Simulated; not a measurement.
**A low-energy model for TcS2 (1H sheet): bands, U and J**

Wanted: the parameters of a Hubbard-Kanamori model for TcS2 (1H sheet).

Method: non-magnetic PBEsol, then constrained RPA, plane waves, PAW.

**1. Starting point**

The cell holds 3 atoms: 1 Tc and 2 S. Its edges and angles: a = 3.240 Å, b = 3.240 Å, c = 30.263 Å, α = 90.0°, β = 90.0°, γ = 120.0°. Vacuum lies along c.

The structure was relaxed with PBEsol. The structure was generated from a model, not taken from a measurement. The runs that relaxed it are not among those shown. The program's search for lower electronic states was switched off, so nothing shows that the state found is the lowest. The default PAW set here is soft_2. Its files were made with PBE. The Coulomb interaction is cut off across the vacuum.

**2. PBEsol bands and orbital weights**

This step: DFT, PBEsol, plane waves, PAW.

Input file input.yaml:

```yaml
crystal:
  lattice:
    - [-2.8059285, 1.62000358, 0.0]
    - [0.0, -3.24000715, 0.0]
    - [0.0, 0.0, 30.26341314]
  atoms:
    - { symbol: Tc, position: [0.0, 0.0, 0.3124002101] }
    - { symbol: S, position: [0.3333333333, 0.6666666667, 0.3599975601] }
    - { symbol: S, position: [0.3333333333, 0.6666666667, 0.2648028601] }
  periodic: [true, true, false]
kpoints:
  mp_grid: { grid: [12, 12, 1] }
  band_path:
    path:
      - [0.0, 0.0, 0.0]
      - [0.5, 0.0, 0.0]
      - [0.33333333, 0.33333333, 0.0]
      - [0.0, 0.0, 0.0]
    npoints: 10
hamiltonian:
  xc: pbesol
scf:
  occupations: { method: gaussian, width: 0.08 }
  n_extra_bands: 19
  max_iter: 150
  lower_state_search: "off"
output:
  eigenvalues: true
  forces: true
  stress: true
  fatbands: true
  write_density: true
  write_potential: true
  elf: true
  volumetric_format: npy
```

Command:

```
dft run input.yaml --threads 4 --pin off --max-ram 14745MiB --backend cpu --events-out ev --progress --plain --runs-dir out
```

Numbers of over 12 decimals in the logs are rounded to 6 here.

Output:

```text
scf.n_extra_bands = 19 over 14 filled bands (N_el = 27.0): the run solves 33 bands
Engine: dft, aarch64-unknown-linux-gnu
Pseudopotentials: kind: paw
Pseudopotential: Tc, paw, valence charge 15, recommended cutoff 500 eV (normal), Tc.paw
Pseudopotential: S, paw, valence charge 6, recommended cutoff 420 eV (normal), S.paw
Functional definition: PBEsol
  exchange = pbesol_x
  correlation = pbesol_c
Crystal: 3 atoms, lattice volume = 275.132 Å³
Basis set: ecut = 500 eV, 6921 PW (Γ), exchange–correlation on 48×48×450 points (8 copies of the dense FFT grid, shifted against one another)
Bands: 33, of which v1, the nominal top of the filled ones, is band 14 counted from 1 (13 counted from 0)
Symmetry: 12 space group operations
Space group: P-6m2 (ITA 187), of the structure as read, at distance tolerance 6.5e-5 Å
k-points: 19 of 144 (time reversal used)
Non-local potential: Tc, projectors of the file, l = 0: 3, l = 1: 3, l = 2: 2, l = 3: 2
Non-local potential: S, projectors of the file, l = 0: 2, l = 1: 2, l = 2: 2
PAW form: soft (Blöchl's): semilocal exchange-correlation on the pseudo side does not see the compensation charge
PAW frozen core: Tc, regenerated for the run's functional, and the local potential with it (the file was generated under x = pbe(κ = 0.804, μ = 0.219515), c = pbe(β = 0.066725))
PAW frozen core: S, regenerated for the run's functional, and the local potential with it (the file was generated under x = pbe(κ = 0.804, μ = 0.219515), c = pbe(β = 0.066725))
PAW one-centre angular grid: Tc, 590 points (default); XC on 64 Gauss nodes
PAW one-centre angular grid: S, 110 points (default); XC on 64 Gauss nodes
Initial density: superposition of atomic densities (neutral atoms: chi_scale 0, normalization atom)
Initial wavefunctions: pseudopotential atomic-orbital guess
Functional: x = pbesol(κ = 0.804, μ = 0.123457), c = pbesol(β = 0.046)
SCF iter   1: F=—  HF=-7109.454721 eV  |F-HF|=—  |Δ(HF+E_count)|=         —  Δρ=2.02e-2  dr2=2.45e0  ethr=3.10e-3  ⟨swp⟩=12.7  Hψ=5576  notcnv=0  defer=107
preconditioner: auto → LDOS  [metal: Δε(μ)=0.027 eV  Ē_g=14.617 eV  σ=0.080 eV  W_gap=0.19  n_scr=16 (ndim 8)  ℏωp=9.8 eV  f_vac=0.770  D(μ)=2.48/eV (n_scr^D=12)  β→1.0]
SCF iter   2: F=—  HF=-7109.256885 eV  |F-HF|=—  |Δ(HF+E_count)|=   1.98e-1  Δρ=1.32e-2  dr2=1.42e0  ethr=3.10e-3  ⟨swp⟩=4.8  Hψ=1388  notcnv=0  defer=259
SCF iter   3: F=—  HF=-7108.920204 eV  |F-HF|=—  |Δ(HF+E_count)|=   3.37e-1  Δρ=2.72e-3  dr2=5.63e-2  ethr=3.10e-3  ⟨swp⟩=3.9  Hψ=1267  notcnv=0  defer=257
SCF iter   4: F=—  HF=-7108.910398 eV  |F-HF|=—  |Δ(HF+E_count)|=   9.81e-3  Δρ=7.95e-4  dr2=2.25e-3  ethr=2.08e-4  ⟨swp⟩=3.0  Hψ=928  notcnv=0  defer=259
SCF iter   5: F=—  HF=-7108.910385 eV  |F-HF|=—  |Δ(HF+E_count)|=   1.25e-5  Δρ=1.79e-4  dr2=4.88e-5  ethr=8.34e-6  ⟨swp⟩=3.4  Hψ=746  notcnv=0  defer=259
SCF iter   6: F=—  HF=-7108.910407 eV  |F-HF|=—  |Δ(HF+E_count)|=   2.19e-5  Δρ=5.00e-5  dr2=7.77e-6  ethr=1.81e-7  ⟨swp⟩=3.2  Hψ=1028  notcnv=0  defer=259
SCF iter   7: F=—  HF=-7108.910406 eV  |F-HF|=—  |Δ(HF+E_count)|=   6.81e-7  Δρ=1.79e-5  dr2=4.25e-7  ethr=2.88e-8  ⟨swp⟩=3.5  Hψ=731  notcnv=0  defer=259
iter 8 met the thresholds in force, and the SCF goes on: an eigenvalue changes by 13.82 meV, over its tolerance of 10.00 meV (output.eigenvalues, Limitations)
SCF iter   8: F=-7108.910407 eV  HF=-7108.910407 eV  |F-HF|=4.08e-8  |Δ(HF+E_count)|=   5.18e-7  Δρ=4.58e-6  dr2=7.02e-8  ethr=3.70e-10  ⟨swp⟩=33.2  Hψ=8971  notcnv=0
SCF iter   9: F=-7108.910407 eV  HF=-7108.910407 eV  |F-HF|=1.11e-8  |Δ(HF+E_count)|=   7.30e-8  Δρ=1.46e-6  dr2=2.19e-9  ethr=2.60e-10  ⟨swp⟩=18.3  Hψ=4993  notcnv=0
SCF 1 converged in 9 iterations: F = -7108.910407 eV  dr2 = 2.19e-9
  greatest PAW one-centre occupation: 0.990 electrons in one spin orbital (limit 2), on the Tc atom at site 0 (counted from 0), in its partial waves of l = 0
NSCF: frozen V_eff on 31 k-points
WARN: The input density's exchange-correlation potential varies sharply where the density is thin. Do not read a vacuum level from v_tot or v_xc, or from such a field of the output density. On a cell that repeats whose density bears no net charge and no dipole along the vacuum's axis use v_es (v_loc + v_h of the components); under efield.dipole_correction with no amplitude use v_es + v_field, which holds any external [...]
SCF converged after 9 iterations
an eigenvalue changed by more than its tolerance at an iteration that met the thresholds in force, so the SCF went on 1 time: the last check found none over its tolerance
Free energy (F): -7108.910407 eV
Harris-Foulkes:  -7108.910407 eV  (|F-HF|=1.11e-8)
Internal energy: -7108.903906 eV  (E = F + TS)
E sigma→0 (E₀):  -7108.907157 eV
Entropy (-TS):   -0.006501 eV (-2.167 meV/atom)
Fermi energy:    -4.449986 eV
--- Per-component energies (eV) ---
  E_band       = -618.037912
  E_kinetic    = 838.463626
  E_local      = -47682.133871  (includes V_loc(G=0)·N_el)
  E_nonlocal   = 346.429559
  E_hartree    = 23239.861954
  E_xc         = -429.916151
  E_vxc        = -468.478273  (∫ρ·V_xc dr)
  E_paw        = -4388.142312  (= ΣΔE_a)
  E_vpaw       = -132.044576  (= ΣTr[D̂ρ^β])
  E_aug_tail   = -0.000010  (compensation charges beyond the density's cutoff)
  E_ewald      = 20966.182558
  E_core_change = 0.350743  (= ΣΔE_core)
  E_smearing   = -0.006501  (= −TS)
  E_closure    = 0.000000  (closes the sum)
  Σ components = -7108.910407   (vs F -7108.910407, Δ=0.00e0)
--- Forces (eV/Å), atoms counted from 1 ---
  atom   1  Tc    -0.00000000     0.00000000     0.00000000
  atom   2  S     -0.00000000     0.00000000     0.02256937
  atom   3  S     -0.00000000     0.00000000    -0.02256937
  max |Σ_I F_I| component: 2.57e-16 eV/Å
--- 2D stress c σ (N/m, compression-positive) ---
       -0.087663       0.000000       0.000000
        0.000000      -0.087663       0.000000
        0.000000       0.000000       0.000000
  P = ½ c Tr σ = -0.0877 N/m
--- Band table (eV; the first three rows and the last of 19) ---
  k-point 0: bands = [... 10 lower, -8.2309, -7.2406, -5.8545, -3.5954, -3.5954, -3.0455, -3.0455, -0.5240 (-0.5254°), ... 15 higher]
  k-point 1: bands = [... 10 lower, -8.3675, -7.0042, -5.9501, -3.7535, -3.4280, -3.2988, -3.1880, -0.3076 (-0.3103°), ... 15 higher]
  k-point 2: bands = [... 10 lower, -8.6969, -6.8176, -6.2885, -3.8684, -3.7083, -3.5403, -3.0263, 0.1042 (0.1011°), ... 15 higher]
  k-point 18: bands = [... 10 lower, -8.8392, -7.8797, -6.5598, -5.4214, -3.1159, -3.0061, -1.7967, 0.8051, ... 15 higher]
  ° read free of the cell's end (the report's vacuum.weakly_bound_levels)
```

The job ended after 22 s (4 threads of Arm Neoverse V1, shared host; peak memory 0.73 GiB; 85 s of CPU time).

The column dr2 measures how far the density is from self-consistency, as an energy; F and HF (Harris–Foulkes) agree once it is small.

Electronic bands along the path, in eV, zero at the Fermi level:

| point | band 11 | band 12 | band 13 | band 14 | band 15 | band 16 | band 17 | band 18 |
| --- | --- | --- | --- | --- | --- | --- | --- | --- |
| Γ | -3.78 | -2.79 | -1.40 | 0.85 | 0.85 | 1.40 | 1.40 | 3.93 |
| halfway | -4.12 | -2.53 | -2.36 | 0.49 | 0.52 | 0.90 | 1.87 | 5.08 |
| M | -3.09 | -3.06 | -2.37 | -0.27 | 0.20 | 2.09 | 2.51 | 4.42 |
| halfway | -4.15 | -3.13 | -2.38 | -0.46 | 0.70 | 1.74 | 2.45 | 4.88 |
| K | -4.39 | -3.43 | -2.11 | -0.97 | 1.33 | 1.44 | 2.65 | 5.26 |
| halfway | -4.11 | -2.59 | -2.37 | 0.18 | 0.51 | 0.65 | 2.29 | 5.46 |
| Γ | -3.78 | -2.79 | -1.40 | 0.85 | 0.85 | 1.40 | 1.40 | 3.93 |

Of the projections kept (Tc 4d, S 3p), the largest for each band there; the rest of the weight can lie on other orbitals:

| point | band 11 | band 12 | band 13 | band 14 | band 15 | band 16 | band 17 | band 18 |
| --- | --- | --- | --- | --- | --- | --- | --- | --- |
| Γ | Tc 4d 0.62 | S 3p 0.99 | Tc 4d 0.65 | S 3p 0.62 | S 3p 0.62 | S 3p 0.65 | S 3p 0.65 | S 3p 0.03 |
| M | S 3p 0.82 | S 3p 0.78 | Tc 4d 0.54 | Tc 4d 0.84 | Tc 4d 0.82 | Tc 4d 0.44 | S 3p 0.54 | S 3p 0.10 |
| K | S 3p 0.97 | S 3p 0.61 | Tc 4d 0.83 | Tc 4d 0.84 | Tc 4d 0.67 | Tc 4d 0.47 | Tc 4d 0.52 | Tc 4d 0.01 |
| Γ | Tc 4d 0.62 | S 3p 0.99 | Tc 4d 0.65 | S 3p 0.62 | S 3p 0.62 | S 3p 0.65 | S 3p 0.65 | S 3p 0.03 |

Electrostatic potential energy in the ca plane at fractional y = 0.667, with atoms of S within 0.2 Å of it. With pseudopotentials it is smooth inside the atoms' cores, unlike the true potential.

Ten even steps from '0' (-41 eV) to '9' (0 eV), each cell a mean:
```
99999999999999999999987656789999999999999999
99999999999999999999987656789999999999999999
99999999999999999998777777777899999999999999
99999999999999999973136888621379999999999999
99999999999999999840003787200048999999999999
99999999999999999830103787201048999999999999
99999999999999999961015888510269999999999999
99999999999999999987677777776789999999999999
```
Columns run along c (16.0 Å, from fractional 0.02 to 0.55 of the cell; values clipped at the 3rd and 97th percentile), rows up along a (3.2 Å). Atoms in or near the plane, at fractional coordinates: S at (0.36, 0.33), S at (0.26, 0.33).

ELF in the ca plane at fractional y = 0.667, with atoms of S within 0.2 Å of it. It is the smooth field of the valence electrons, not physical close to the nuclei.

Values, 5 rows by 16 columns, each cell a mean:
```
0.00 0.00 0.00 0.00 0.00 0.01 0.09 0.24 0.26 0.22 0.23 0.06 0.01 0.00 0.00 0.00
0.00 0.00 0.00 0.00 0.00 0.10 0.43 0.59 0.30 0.36 0.59 0.36 0.05 0.00 0.00 0.00
0.00 0.00 0.00 0.00 0.03 0.44 0.88 0.61 0.46 0.57 0.65 0.84 0.30 0.01 0.00 0.00
0.00 0.00 0.00 0.00 0.04 0.51 0.91 0.40 0.46 0.53 0.48 0.88 0.36 0.02 0.00 0.00
0.00 0.00 0.00 0.00 0.01 0.22 0.69 0.75 0.37 0.49 0.76 0.61 0.13 0.00 0.00 0.00
```
Columns run along c (16.0 Å, from fractional 0.02 to 0.55 of the cell), rows up along a (3.2 Å). Atoms in or near the plane, at fractional coordinates: S at (0.36, 0.33), S at (0.26, 0.33).

**3. Constrained RPA: Tc d + anion p, bands v8 to c3, 6×6×1 mesh, medium accuracy**

Constrained RPA screens the interaction with every transition except those inside the target bands, which a later many-body model would treat itself.

This step: constrained RPA on PBEsol, plane waves, PAW.

input.yaml, the sections that differ from step 2:

```yaml
kpoints:
  mp_grid: { grid: [12, 12, 1] }
output:
  crpa:
    kmesh: [6, 6, 1]
    target_bands: [v8, c3]
    projections: [{ species: Tc, l: d, shell: 4 }, { species: S, l: p, shell: 3 }]
  local_orbitals:
    kmesh: [12, 12, 1]
    orbitals: [{ species: Tc, l: d, shell: 4 }, { species: S, l: p, shell: 3 }]
    window: { bands: [v8, c3] }
    seedname: lo
# crystal, hamiltonian, scf: as in step 2
```

Output:

```text
[...]
Crystal: 3 atoms, lattice volume = 275.132 Å³
Basis set: ecut = 500 eV, 6921 PW (Γ)
Bands: 33, of which v1, the nominal top of the filled ones, is band 14 counted from 1 (13 counted from 0)
Symmetry: 12 space group operations
[...]
k-points: 19 of 144 (time reversal used)
[...]
SCF iter   1: F=—  HF=-7109.454795 eV  |F-HF|=—  |Δ(HF+E_count)|=         —  Δρ=2.02e-2  dr2=2.45e0  ethr=3.10e-3  ⟨swp⟩=12.8  Hψ=5597  notcnv=0  defer=105
[...]
SCF iter   8: F=-7108.910505 eV  HF=-7108.910505 eV  |F-HF|=9.05e-9  |Δ(HF+E_count)|=   4.43e-7  Δρ=4.59e-6  dr2=7.08e-8  ethr=3.70e-10  ⟨swp⟩=20.5  Hψ=6153  notcnv=0
SCF 1 converged in 8 iterations: F = -7108.910505 eV  dr2 = 7.08e-8
[...]
NSCF: frozen V_eff on 22 k-points
[...]
cRPA screening: q 1/36
cRPA screening: q 2/36
cRPA screening: q 4/36 (q-point 3)
cRPA screening: q 6/36 (q-point 4)
cRPA screening: q 7/36
cRPA screening: q 11/36 (q-point 8)
cRPA screening: q 15/36 (q-point 9)
cRPA screening: q 19/36 (q-point 13)
cRPA screening: q 23/36 (q-point 14)
cRPA screening: q 27/36 (q-point 15)
cRPA screening: q 29/36 (q-point 18)
cRPA screening: q 31/36 (q-point 19)
cRPA screening: q 33/36 (q-point 20)
SCF converged after 8 iterations
Free energy (F): -7108.910505 eV
[...]
Internal energy: -7108.904004 eV  (E = F + TS)
E sigma→0 (E₀):  -7108.907255 eV
Entropy (-TS):   -0.006501 eV (-2.167 meV/atom)
Fermi energy:    -4.449927 eV
[...]
--- Band table (eV; the first three rows and the last of 19) ---
  k-point 0: bands = [... 10 lower, -8.2308, -7.2404, -5.8545, -3.5953, -3.5953, -3.0454, -3.0454, -0.5256, ... 15 higher]
  k-point 1: bands = [... 10 lower, -8.3674, -7.0041, -5.9500, -3.7534, -3.4279, -3.2987, -3.1879, -0.3106, ... 15 higher]
  k-point 2: bands = [... 10 lower, -8.6968, -6.8174, -6.2884, -3.8684, -3.7082, -3.5402, -3.0262, 0.1008, ... 15 higher]
  k-point 18: bands = [... 10 lower, -8.8390, -7.8796, -6.5597, -5.4213, -3.1159, -3.0060, -1.7966, 0.8053, ... 15 higher]
  the weakly bound empty levels are not read free of the cell's end (no_gap_told)
--- cRPA (band scheme, projected local orbitals): target bands 7..17 (1-based), 11 Wannier function(s), 6×6×1 mesh, 34 bands' worth read of 39 solved, ecut_chi 136.0 eV, v(q+G=0) probe_charge, pair densities all_electron ---
  χ-basis size per q: N_G = 951..1029
  window electrons = 15.0000, filled by tetrahedron_uncorrected; constrained ε̄⁻¹(q = 0, 0) head = 0.821360; min gauge Gram eig = 0.7399
  Kanamori averages over each shell's own Wannier functions (sites counted from 0, functions from 1):
  Each shell's averages of U are screened by what lies outside the whole window alone: parameters of one model of all the shells.
    Site 0, 4D, 5 of 5 d orbitals (Wannier functions 1, 2, 3, 4, 5; wannier90's mr 1, 2, 3, 4, 5):
      screened: U = 6.6954 eV, U' = 5.8980 eV, J = 0.4050 eV
      screened, to within: U = 2.5e-2 eV, U' = 2.5e-2 eV, J = 8.6e-4 eV
      bare: V = 14.2934 eV, V' = 13.2361 eV, J = 0.5357 eV
    Site 1, 3P, 3 of 3 p orbitals (Wannier functions 6, 7, 8; wannier90's mr 1, 2, 3):
      screened: U = 6.7651 eV, U' = 5.8317 eV, J = 0.4723 eV
      screened, to within: U = 1.7e-2 eV, U' = 1.7e-2 eV, J = 8.7e-4 eV
      bare: V = 12.5601 eV, V' = 11.1778 eV, J = 0.7015 eV
    Site 2, 3P, 3 of 3 p orbitals (Wannier functions 9, 10, 11; wannier90's mr 1, 2, 3):
      screened: U = 6.7651 eV, U' = 5.8317 eV, J = 0.4723 eV
      screened, to within: U = 1.7e-2 eV, U' = 1.7e-2 eV, J = 8.7e-4 eV
      bare: V = 12.5601 eV, V' = 11.1778 eV, J = 0.7015 eV
  Hermiticity witness max|P − P†| over intra, direct and exchange elements: 8.88e-15 eV (screened), 1.78e-15 eV (bare)
  Reality witness max|Im| over intra, direct and exchange elements: 4.62e-9 eV (screened), 1.46e-14 eV (bare)
```

Run time: 9.3 min. Hardware: 4 threads; peak memory 2.2 GiB; 36 min of CPU time.

Numbers from this step:

- U: 6.695 eV
- U prime (inter-orbital): 5.898 eV
- J: 0.4050 eV
- bare V: 14.29 eV
- bare J: 0.5357 eV
- stated bound on U: 0.02432 eV
- U over bare V: 0.4684
- electrons in the window: 15.00
- head of the constrained inverse dielectric matrix: 0.8214
- least eigenvalue of the projection's overlap: 0.7399
- target functions: 11
- bands in the sums: 34
- r.m.s. miss of the model bands: 2.26e-4 eV
- width of the target bands: 10.10 eV
- weight of the projected orbitals in the window: 0.9395

On the Tc d shell, screening brings the on-site interaction from 14.3 eV down to U = 6.70 eV.

(Continued in part 2 of 2.)

[Paths, hosts, dates, memory and timing lines, banners, echoed tables and standing remarks are left out of the program output.]

[Logs are printed without paths, hosts, clocks, repeated set-up lines and the standing remarks that a program may print on its own settings, such as how far it seeks lower states.]

[Runs of the session that timed out or met a known fault of the program may be left out.]

[Hosts, paths, dates, database ids (printed as entryN), source tags and the programs' standing remarks are cut or masked in the printed files.]
